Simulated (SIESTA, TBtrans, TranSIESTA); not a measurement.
# Transport through 5 atomic layers of AlAs(001), As-terminated, between Al(100) leads

Aim: how much does the transmission of 5 atomic layers of AlAs(001), As-terminated, between Al(100) leads hang on the level of theory, and what does each level cost? The current runs along the third cell vector; the first and last atoms are layers of the leads.

Method: PBE, numerical atomic orbitals (DZP), PseudoDojo norm-conserving files converted to PSML; other levels are named step by step, in the first sound run; inputs show where later runs differ, in SIESTA 5.4.2, TranSIESTA 5.4.2 and TBtrans 5.4.2.

This is a report of a sequence of runs, with most program output left out.

## Step 1: The starting structure

The cell holds 31 atoms: 28 Al and 3 As. Its edges and angles: a = 4.040 Å, b = 4.040 Å, c = 32.862 Å, α = 90.0°, β = 90.0°, γ = 90.0°. Regions: left electrode layer, 8 atoms (8 Al); scattering region, 15 atoms (12 Al and 3 As); right electrode layer, 8 atoms (8 Al). The structure's axis is c.

Structure file:

```xyz
31
Lattice="4.0400 0.0000 0.0000 0.0000 4.0400 0.0000 0.0000 0.0000 32.8624" Properties=species:S:1:pos:R:3 pbc="T T T"
Al    0.0000    0.0000    1.0100
Al    2.0200    2.0200    1.0100
Al    2.0200    0.0000    3.0300
Al    0.0000    2.0200    3.0300
Al    0.0000    0.0000    5.0500
Al    2.0200    2.0200    5.0500
Al    2.0200    0.0000    7.0700
Al    0.0000    2.0200    7.0700
Al    0.0000    0.0000    9.0900
Al    2.0200    2.0200    9.0900
Al    2.0200    0.0000   11.1100
Al    0.0000    2.0200   11.1100
As    0.0000    0.0000   12.5487
Al    2.0200    0.0000   13.9850
As    2.0200    2.0200   15.4212
Al    0.0000    2.0200   16.8574
As    0.0000    0.0000   18.2937
Al    2.0200    0.0000   19.7324
Al    0.0000    2.0200   19.7324
Al    0.0000    0.0000   21.7524
Al    2.0200    2.0200   21.7524
Al    2.0200    0.0000   23.7724
Al    0.0000    2.0200   23.7724
Al    0.0000    0.0000   25.7924
Al    2.0200    2.0200   25.7924
Al    2.0200    0.0000   27.8124
Al    0.0000    2.0200   27.8124
Al    0.0000    0.0000   29.8324
Al    2.0200    2.0200   29.8324
Al    2.0200    0.0000   31.8524
Al    0.0000    2.0200   31.8524
```

## Step 2: One principal layer of the lead

First the electrode alone: a periodic run of one principal layer, saved for the self-energies. Its Fermi level is the reference for all that follows.

The input, ELEC.fdf:

```
SystemLabel ELEC
NumberOfAtoms 8
NumberOfSpecies 2
%block ChemicalSpeciesLabel
  1 13 Al
  2 33 As
%endblock ChemicalSpeciesLabel
LatticeConstant 1.0 Ang
%block LatticeVectors
  4.040000 0.000000 0.000000
  0.000000 4.040000 0.000000
  0.000000 0.000000 8.080000
%endblock LatticeVectors
AtomicCoordinatesFormat Ang
%block AtomicCoordinatesAndAtomicSpecies
  0.000000 0.000000 1.010000 1
  2.020000 2.020000 1.010000 1
  2.020000 0.000000 3.030000 1
  0.000000 2.020000 3.030000 1
  0.000000 0.000000 5.050000 1
  2.020000 2.020000 5.050000 1
  2.020000 0.000000 7.070000 1
  0.000000 2.020000 7.070000 1
%endblock AtomicCoordinatesAndAtomicSpecies
XC.Functional GGA
XC.Authors PBE
PAO.BasisSize DZP
PAO.EnergyShift 0.01 Ry
PAO.SplitNorm 0.15
Mesh.Cutoff 250 Ry
ElectronicTemperature 300 K
Spin non-polarized
MaxSCFIterations 200
SCF.MustConverge true
SCF.DM.Tolerance 0.0001
SCF.H.Tolerance 0.001 eV
SCF.Mixer.Method Pulay
SCF.Mixer.Weight 0.05
SCF.Mixer.History 10
WriteMullikenPop 1
%block kgrid.MonkhorstPack
  6 0 0 0.0
  0 6 0 0.0
  0 0 12 0.0
%endblock kgrid.MonkhorstPack
Diag.ParallelOverK true
TS.HS.Save true
TS.DE.Save true
```

On the command line:

```bash
OMP_NUM_THREADS=1 mpirun -n 4 siesta ELEC.fdf > dzp.lead.out
```

The job ended after 15 s (4 MPI ranks of Arm Neoverse V1, shared host; peak memory 0.86 GiB).

Numbers from this step:

```
free energy                                    : -503.9435 eV
Fermi energy                                   : -4.674 eV
orbitals                                       : 104
largest coupling past the next principal layer : 0 eV
```

SIESTA lists orbital radii in bohr. The longest on the lead's atoms, 7.97 bohr, is 4.22 Å, so two such orbitals overlap up to 8.43 Å; the nearest atoms of layers two apart are 10.30 Å apart. The projectors of the pseudopotentials let the Hamiltonian reach a little farther than the overlap.

A principal layer may touch only the next one. The stored Hamiltonian has no element past the next layer.

## Step 3: Self-consistent junction, 0 V, case PBE, DZP

This step: PBE, numerical atomic orbitals (DZP), PseudoDojo norm-conserving files converted to PSML; open system by non-equilibrium Green functions (TranSIESTA 5.4.2).

Now the junction itself. A periodic cycle gives a start, then the density is found from Green functions with open boundaries, summed on a complex contour that starts below the deepest valence shell.

The input, DEV.fdf:

```
SystemLabel DEV
NumberOfAtoms 31
NumberOfSpecies 2
%block ChemicalSpeciesLabel
  1 13 Al
  2 33 As
%endblock ChemicalSpeciesLabel
LatticeConstant 1.0 Ang
%block LatticeVectors
  4.040000 0.000000 0.000000
  0.000000 4.040000 0.000000
  0.000000 0.000000 32.862418
%endblock LatticeVectors
AtomicCoordinatesFormat Ang
%block AtomicCoordinatesAndAtomicSpecies
  0.000000 0.000000 1.010000 1
  2.020000 2.020000 1.010000 1
  2.020000 0.000000 3.030000 1
  0.000000 2.020000 3.030000 1
  0.000000 0.000000 5.050000 1
  2.020000 2.020000 5.050000 1
  2.020000 0.000000 7.070000 1
  0.000000 2.020000 7.070000 1
  0.000000 0.000000 9.090000 1
  2.020000 2.020000 9.090000 1
  2.020000 0.000000 11.110000 1
  0.000000 2.020000 11.110000 1
  0.000000 0.000000 12.548749 2
  2.020000 0.000000 13.984979 1
  2.020000 2.020000 15.421209 2
  0.000000 2.020000 16.857439 1
  0.000000 0.000000 18.293669 2
  2.020000 0.000000 19.732418 1
  0.000000 2.020000 19.732418 1
  0.000000 0.000000 21.752418 1
  2.020000 2.020000 21.752418 1
  2.020000 0.000000 23.772418 1
  0.000000 2.020000 23.772418 1
  0.000000 0.000000 25.792418 1
  2.020000 2.020000 25.792418 1
  2.020000 0.000000 27.812418 1
  0.000000 2.020000 27.812418 1
  0.000000 0.000000 29.832418 1
  2.020000 2.020000 29.832418 1
  2.020000 0.000000 31.852418 1
  0.000000 2.020000 31.852418 1
%endblock AtomicCoordinatesAndAtomicSpecies
XC.Functional GGA
XC.Authors PBE
PAO.BasisSize DZP
PAO.EnergyShift 0.01 Ry
PAO.SplitNorm 0.15
Mesh.Cutoff 250 Ry
ElectronicTemperature 300 K
Spin non-polarized
MaxSCFIterations 200
SCF.MustConverge true
SCF.DM.Tolerance 0.002
SCF.H.Tolerance 0.03 eV
TS.SCF.DM.Tolerance 0.0001
TS.SCF.H.Tolerance 2.205e-04 Ry
SCF.Mixer.Method Pulay
SCF.Mixer.Weight 0.05
SCF.Mixer.History 10
WriteMullikenPop 1
%block kgrid.MonkhorstPack
  6 0 0 0.0
  0 6 0 0.0
  0 0 2 0.0
%endblock kgrid.MonkhorstPack
%block TS.Elecs
  Left
  Right
%endblock TS.Elecs
%block TS.Elec.Left
  HS ELEC.TSHS
  DM-init bulk
  chemical-potential Left
  semi-inf-direction -A3
  electrode-position 1
  bulk true
  Eta 0.0001 eV
  Out-of-core true
  tbt.Out-of-core false
%endblock TS.Elec.Left
%block TS.Elec.Right
  HS ELEC.TSHS
  DM-init bulk
  chemical-potential Right
  semi-inf-direction +A3
  electrode-position end -1
  bulk true
  Eta 0.0001 eV
  Out-of-core true
  tbt.Out-of-core false
%endblock TS.Elec.Right
%block TS.ChemPots
  Left
  Right
%endblock TS.ChemPots
%block TS.ChemPot.Left
  mu V/2
  contour.eq
    begin
      C-Left
      T-Left
    end
%endblock TS.ChemPot.Left
%block TS.Contour.C-Left
  part circle
  from -60.0 eV + V/2 to -10 kT + V/2
  points 40
  method g-legendre
%endblock TS.Contour.C-Left
%block TS.Contour.T-Left
  part tail
  from prev to inf
  points 10
  method g-fermi
%endblock TS.Contour.T-Left
%block TS.ChemPot.Right
  mu -V/2
  contour.eq
    begin
      C-Right
      T-Right
    end
%endblock TS.ChemPot.Right
%block TS.Contour.C-Right
  part circle
  from -60.0 eV - V/2 to -10 kT - V/2
  points 40
  method g-legendre
%endblock TS.Contour.C-Right
%block TS.Contour.T-Right
  part tail
  from prev to inf
  points 10
  method g-fermi
%endblock TS.Contour.T-Right
TS.Elecs.Neglect.Principal true
TS.Contours.Eq.Pole 2.5 eV
%block TS.Contours.nEq
  neq
%endblock TS.Contours.nEq
%block TS.Contour.nEq.neq
  part line
  from -|V|/2 - 5 kT to |V|/2 + 5 kT
  delta 0.02 eV
  method mid-rule
%endblock TS.Contour.nEq.neq
Diag.ParallelOverK true
SaveElectrostaticPotential true
DM.UseSaveDM true
SolutionMethod transiesta
TS.Voltage 0 eV
TS.SCF.dQ.Converge false
TS.Contours.nEq.Eta 0.005 eV
```

On the command line:

```bash
OMP_NUM_THREADS=1 mpirun -n 4 siesta DEV.fdf > dzp.scf0.out
```

The job ended after 7.1 min (4 MPI ranks; peak memory 1.6 GiB).

Numbers from this step:

| Property | Result |
| --- | --- |
| orbitals | 418 |
| excess charge of the open region | 0.00329 e |

The open region is not held to a fixed charge; it ends 0.0033 electron over neutrality, which is small. The largest force on an atom between the electrode layers and over 3 Å from them is 2.5 eV/Å, so this geometry lies well off its minimum at this level.

## Step 4: Transmission at zero bias, case PBE, DZP

This step: PBE, numerical atomic orbitals (DZP), PseudoDojo norm-conserving files converted to PSML; open system by non-equilibrium Green functions (TBtrans 5.4.2).

With the Hamiltonian fixed, the transmission follows on an energy grid along the real axis; no further self-consistency is needed.

The input, TBT.fdf:

```
TS.Voltage 0 eV
%block TBT.k
  12 0 0 0.0
  0 12 0 0.0
  0 0 1 0.0
%endblock TBT.k
%block TBT.Contour.line
  from -1.02 eV to 1.02 eV
  delta 0.04 eV
  method mid-rule
%endblock TBT.Contour.line
TBT.T.Bulk true
TBT.DOS.Gf true
TBT.T.Eig 0
TBT.Elecs.Eta 0.0001 eV
%include DEV.fdf
```

On the command line:

```bash
OMP_NUM_THREADS=1 mpirun -n 4 tbtrans TBT.fdf > dzp.tbt0.out
```

Wall time 2.5 min (4 MPI ranks); peak memory 0.26 GiB.

This step gave:

```yaml
transmission_at_the_fermi_level: 0.3094
open_channels_of_the_lead: 3.173
conductance: 0.3218 G₀
conductance_per_area: 1.53e14 S/m²
```

One spin. Table of transmission by energy, zero at the Fermi level:

```tsv
energy (eV)	transmission
-1.000	0.226
-0.960	0.212
-0.880	0.197
-0.840	0.194
-0.800	0.214
-0.720	0.209
-0.680	0.202
-0.640	0.202
-0.560	0.213
-0.520	0.212
-0.440	0.224
-0.400	0.223
-0.360	0.243
-0.280	0.253
-0.240	0.263
-0.200	0.289
-0.120	0.282
-0.080	0.290
-0.040	0.295
0.000	0.309
0.040	0.339
0.080	0.430
0.120	0.415
0.200	0.435
0.240	0.476
0.280	0.504
0.360	0.550
0.400	0.552
0.440	0.571
0.520	0.605
0.560	0.611
0.640	0.644
0.680	0.657
0.720	0.672
0.800	0.662
0.840	0.668
0.880	0.703
0.960	0.757
1.000	0.763
```

At the mean Fermi level; k in fractions of b1, b2. Transmission by k, the first 40 of 74 rows:

```tsv
k1	k2	weight	t
-0.4167	0	0.01389	0.04451
-0.3333	0	0.01389	0.2105
-0.25	0	0.01389	0.2815
-0.1667	0	0.01389	0.4997
-0.08333	0	0.01389	0.4003
0	0	0.006944	0.3009
0.5	0	0.006944	0.001208
-0.4167	0.08333	0.01389	0.02495
-0.3333	0.08333	0.01389	0.1477
-0.25	0.08333	0.01389	0.05407
-0.1667	0.08333	0.01389	0.09092
-0.08333	0.08333	0.01389	0.1992
0	0.08333	0.01389	0.3972
0.08333	0.08333	0.01389	0.1992
0.1667	0.08333	0.01389	0.09092
0.25	0.08333	0.01389	0.05407
0.3333	0.08333	0.01389	0.1477
0.4167	0.08333	0.01389	0.02495
0.5	0.08333	0.01389	0.01368
-0.4167	0.1667	0.01389	0.2667
-0.3333	0.1667	0.01389	0.481
-0.25	0.1667	0.01389	0.3917
-0.1667	0.1667	0.01389	0.38
-0.08333	0.1667	0.01389	0.08609
0	0.1667	0.01389	0.497
0.08333	0.1667	0.01389	0.08609
0.1667	0.1667	0.01389	0.38
0.25	0.1667	0.01389	0.3917
0.3333	0.1667	0.01389	0.481
0.4167	0.1667	0.01389	0.2667
0.5	0.1667	0.01389	0.06615
-0.4167	0.25	0.01389	0.3641
-0.3333	0.25	0.01389	0.5956
-0.25	0.25	0.01389	0.4642
-0.1667	0.25	0.01389	0.3882
-0.08333	0.25	0.01389	0.05526
0	0.25	0.01389	0.2815
0.08333	0.25	0.01389	0.05526
0.1667	0.25	0.01389	0.3882
0.25	0.25	0.01389	0.4642
```

Mulliken DOS an atom, one spin over height of the atomic layer and energy from the Fermi level.

Ten even steps from '_' (0.046 states/eV) to '@' (0.302 states/eV), each cell a mean:
```
**##==**::**==##****
++##==**::**==##**++
++@@%%@@::@@%%@@**++
++##==++..++==##**++
++##==++..++==**++++
++##==++..++==##**++
++##==++..++==##**++
++##--++..++--##**++
++##==++..++==##**++
**##==++..++==####**
++**--==..==--****++
==++::::__::::++++==
==++::::__::::++++==
==++::::__::::++++==
==**----__====**++==
==**--::__----**++==
==**----__----**++==
==++::::__::::++++==
==++::..__::::++++==
==**--::__::--++++==
==++::::__::::++++==
==++::::__::::++++==
```
Columns: height of the atomic layer (Å) from 9.09 to 23.8 (not evenly spaced); rows upwards: energy from the Fermi level (eV) from -1 to 1.

One spin. Table of open channels of the lead by energy, zero at the Fermi level:

```tsv
energy (eV)	open channels of the lead
-1.000	3.09
-0.920	3.14
-0.800	3.09
-0.720	3.03
-0.600	3.06
-0.520	3.01
-0.440	3.01
-0.320	3.14
-0.240	3.20
-0.160	3.26
-0.040	3.31
0.000	3.17
0.040	3.23
0.160	3.13
0.240	3.13
0.320	3.35
0.440	3.30
0.520	3.55
0.600	3.66
0.720	3.66
0.800	3.60
0.920	3.58
1.000	3.66
```

One spin; device region. Table of density of states, device by energy, zero at the Fermi level; read off at these points:

energy (eV), density of states, device (states/eV) and a bar from the least value:
```
   -1.000       2.40 ####
   -0.920       2.19 #
   -0.880       2.16 #
   -0.800       2.40 ####
   -0.720       2.20 #
   -0.640       2.13 
   -0.600       2.18 #
   -0.520       2.34 ###
   -0.440       2.38 ###
   -0.360       3.17 ##############
   -0.320       2.12 
   -0.240       2.17 #
   -0.160       2.20 #
   -0.120       2.20 #
   -0.040       2.28 ##
    0.000       2.32 ###
    0.040       2.49 #####
    0.080       3.15 ##############
    0.120       2.89 ##########
    0.160       3.12 #############
    0.240       3.02 ############
    0.320       2.77 #########
    0.360       2.85 ##########
    0.440       3.09 #############
    0.520       3.00 ############
    0.600       2.79 #########
    0.640       2.78 #########
    0.720       2.86 ##########
    0.800       4.36 ##############################
    0.880       2.96 ###########
    0.920       3.05 ############
    1.000       3.07 #############
```

The conductance is 0.322 G0. By hand: With G0 = 2e²/h = 77.48 µS, G = 0.322 × 77.48 µS = 24.9 µS, a resistance of 40.1 kΩ a cell. Per area that is a resistance of 0.00655 Ω µm², or 5.89 fΩ m² once the contact resistance of the lead's 3.234 channels (thermal mean) is taken off.

## Step 5: The junction at zero bias

This step: PBE, numerical atomic orbitals (TZP), PseudoDojo norm-conserving files converted to PSML; open system by non-equilibrium Green functions (TranSIESTA 5.4.2).

Changed here: basis TZP, energy shift 0.002 Ry. A smaller basis is cheaper as a rule and a larger one more complete; the conductance shows what that is worth. The electrode was run again at this level first.

DEV.fdf, as its differences from that of step 3:

```diff
@@ -49,4 +49,4 @@
 XC.Authors PBE
-PAO.BasisSize DZP
-PAO.EnergyShift 0.01 Ry
+PAO.BasisSize TZP
+PAO.EnergyShift 0.002 Ry
 PAO.SplitNorm 0.15
```

On the command line:

```bash
OMP_NUM_THREADS=1 mpirun -n 4 siesta DEV.fdf > long.scf0.out
```

Elapsed: 1.9 h, on 4 MPI ranks; peak memory 2.7 GiB.

The cycle did not converge within its cap.

## Step 6: Self-consistent junction, 0 V, case functional LDA

This step: LDA, numerical atomic orbitals (DZP), PseudoDojo norm-conserving files converted to PSML; open system by non-equilibrium Green functions (TranSIESTA 5.4.2).

Changed here: functional LDA. The functional moves the levels of the channel against the Fermi level. The electrode was run again at this level first.

DEV.fdf, as its differences from that of step 5:

```diff
@@ -47,6 +47,6 @@
 %endblock AtomicCoordinatesAndAtomicSpecies
-XC.Functional GGA
-XC.Authors PBE
-PAO.BasisSize TZP
-PAO.EnergyShift 0.002 Ry
+XC.Functional LDA
+XC.Authors PW92
+PAO.BasisSize DZP
+PAO.EnergyShift 0.01 Ry
 PAO.SplitNorm 0.15
```

On the command line:

```bash
OMP_NUM_THREADS=1 mpirun -n 4 siesta DEV.fdf > lda.scf0.out
```

Wall time 5.8 min (4 MPI ranks); peak memory 1.6 GiB.

The open region is not held to a fixed charge; it ends 0.0030 electron over neutrality, which is small. The largest force on an atom between the electrode layers and over 3 Å from them is 2.3 eV/Å, so this geometry lies well off its minimum at this level.

## Step 7: Transmission at zero bias, case functional LDA

This step: LDA, numerical atomic orbitals (DZP), PseudoDojo norm-conserving files converted to PSML; open system by non-equilibrium Green functions (TBtrans 5.4.2).

TBT.fdf is that of step 4.

On the command line:

```bash
OMP_NUM_THREADS=1 mpirun -n 4 tbtrans TBT.fdf > lda.tbt0.out
```

Elapsed: 2.4 min, on 4 MPI ranks; peak memory 0.26 GiB.

One spin. The transmission by energy, zero at the Fermi level:

energy (eV), transmission and a bar from the least value:
```
   -1.000      0.240 ##
   -0.960      0.225 #
   -0.880      0.212 
   -0.840      0.210 
   -0.800      0.231 #
   -0.720      0.216 
   -0.680      0.210 
   -0.640      0.211 
   -0.560      0.224 #
   -0.520      0.220 #
   -0.440      0.239 ##
   -0.400      0.235 #
   -0.360      0.259 ###
   -0.280      0.268 ###
   -0.240      0.281 ####
   -0.200      0.301 #####
   -0.120      0.303 #####
   -0.080      0.312 #####
   -0.040      0.318 ######
    0.000      0.325 ######
    0.040      0.356 ########
    0.080      0.434 ############
    0.120      0.434 ############
    0.200      0.467 ##############
    0.240      0.506 ################
    0.280      0.522 ################
    0.360      0.582 ####################
    0.400      0.595 ####################
    0.440      0.586 ####################
    0.520      0.626 ######################
    0.560      0.637 ######################
    0.640      0.670 ########################
    0.680      0.683 #########################
    0.720      0.697 ##########################
    0.800      0.703 ##########################
    0.840      0.723 ###########################
    0.880      0.743 ############################
    0.960      0.769 #############################
    1.000      0.781 ##############################
```

The conductance is 0.339 G0, 5.4 % over that of the case PBE, DZP. By hand: Mott's formula S = −(π²k²T/3e) d ln T/dE has the factor 7.33 µV/K × eV at 300 K; T(−0.05 eV) = 0.3162 and T(+0.05 eV) = 0.3755 give a slope of 1.72 per eV and S ≈ -12.6 µV/K, against -13.0 from the full integral. Per area that is a resistance of 0.00621 Ω µm², or 5.57 fΩ m² once the contact resistance of the lead's 3.304 channels (thermal mean) is taken off.

## Step 8: The junction at zero bias, case energy shift 0.02 Ry

This step: PBE, numerical atomic orbitals (DZP), PseudoDojo norm-conserving files converted to PSML; open system by non-equilibrium Green functions (TranSIESTA 5.4.2).

Changed here: energy shift 0.02 Ry. The energy shift sets how far the orbitals reach: a smaller one gives longer tails, which matter for tunnelling. The electrode was run again at this level first.

DEV.fdf, as its differences from that of step 6:

```diff
@@ -47,6 +47,6 @@
 %endblock AtomicCoordinatesAndAtomicSpecies
-XC.Functional LDA
-XC.Authors PW92
+XC.Functional GGA
+XC.Authors PBE
 PAO.BasisSize DZP
-PAO.EnergyShift 0.01 Ry
+PAO.EnergyShift 0.02 Ry
 PAO.SplitNorm 0.15
```

On the command line:

```bash
OMP_NUM_THREADS=1 mpirun -n 4 siesta DEV.fdf > short.scf0.out
```

It took 3.8 min on 4 MPI ranks; peak memory 1.2 GiB.

The open region is not held to a fixed charge; it ends 0.0047 electron over neutrality, which is small. The largest force on an atom between the electrode layers and over 3 Å from them is 2.7 eV/Å, so this geometry lies well off its minimum at this level.

## Step 9: Transmission at zero bias, case energy shift 0.02 Ry

This step: PBE, numerical atomic orbitals (DZP), PseudoDojo norm-conserving files converted to PSML; open system by non-equilibrium Green functions (TBtrans 5.4.2).

TBT.fdf is that of step 7.

On the command line:

```bash
OMP_NUM_THREADS=1 mpirun -n 4 tbtrans TBT.fdf > short.tbt0.out
```

Run time: 2.4 min. Hardware: 4 MPI ranks; peak memory 0.22 GiB.

One spin. Transmission against energy, zero at the Fermi level:

```tsv
energy (eV)	transmission
-1.000	0.231
-0.960	0.215
-0.880	0.202
-0.840	0.203
-0.800	0.230
-0.720	0.211
-0.680	0.207
-0.640	0.208
-0.560	0.226
-0.520	0.219
-0.440	0.226
-0.400	0.235
-0.360	0.238
-0.280	0.264
-0.240	0.274
-0.200	0.300
-0.120	0.307
-0.080	0.301
-0.040	0.307
0.000	0.323
0.040	0.359
0.080	0.439
0.120	0.427
0.200	0.459
0.240	0.498
0.280	0.522
0.360	0.565
0.400	0.571
0.440	0.590
0.520	0.619
0.560	0.630
0.640	0.659
0.680	0.672
0.720	0.685
0.800	0.680
0.840	0.695
0.880	0.727
0.960	0.764
1.000	0.775
```

The conductance is 0.336 G0, 4.5 % over that of the case PBE, DZP. Per area that is a resistance of 0.00627 Ω µm², or 5.62 fΩ m² once the contact resistance of the lead's 3.233 channels (thermal mean) is taken off.

## Step 10: Self-consistent junction, 0 V, case basis SZP

This step: PBE, numerical atomic orbitals (SZP), PseudoDojo norm-conserving files converted to PSML; open system by non-equilibrium Green functions (TranSIESTA 5.4.2).

Changed here: basis SZP. A smaller basis is cheaper as a rule and a larger one more complete; the conductance shows what that is worth. The electrode was run again at this level first.

DEV.fdf, as its differences from that of step 8:

```diff
@@ -49,4 +49,4 @@
 XC.Authors PBE
-PAO.BasisSize DZP
-PAO.EnergyShift 0.02 Ry
+PAO.BasisSize SZP
+PAO.EnergyShift 0.01 Ry
 PAO.SplitNorm 0.15
```

On the command line:

```bash
OMP_NUM_THREADS=1 mpirun -n 4 siesta DEV.fdf > szp.scf0.out
```

Elapsed: 2.5 min, on 4 MPI ranks; peak memory 1.3 GiB.

The open region is not held to a fixed charge; it ends 0.0021 electron over neutrality, which is small. The largest force on an atom between the electrode layers and over 3 Å from them is 2.7 eV/Å, so this geometry lies well off its minimum at this level.

(Continued in part 2 of 2.)

[Logs are printed without paths, hosts, clocks, repeated set-up lines and the standing remarks that a program may print on its own settings, such as how far it seeks lower states.]

[Hosts, paths, dates, database ids (printed as entryN), source tags and the programs' standing remarks are cut or masked in the printed files.]
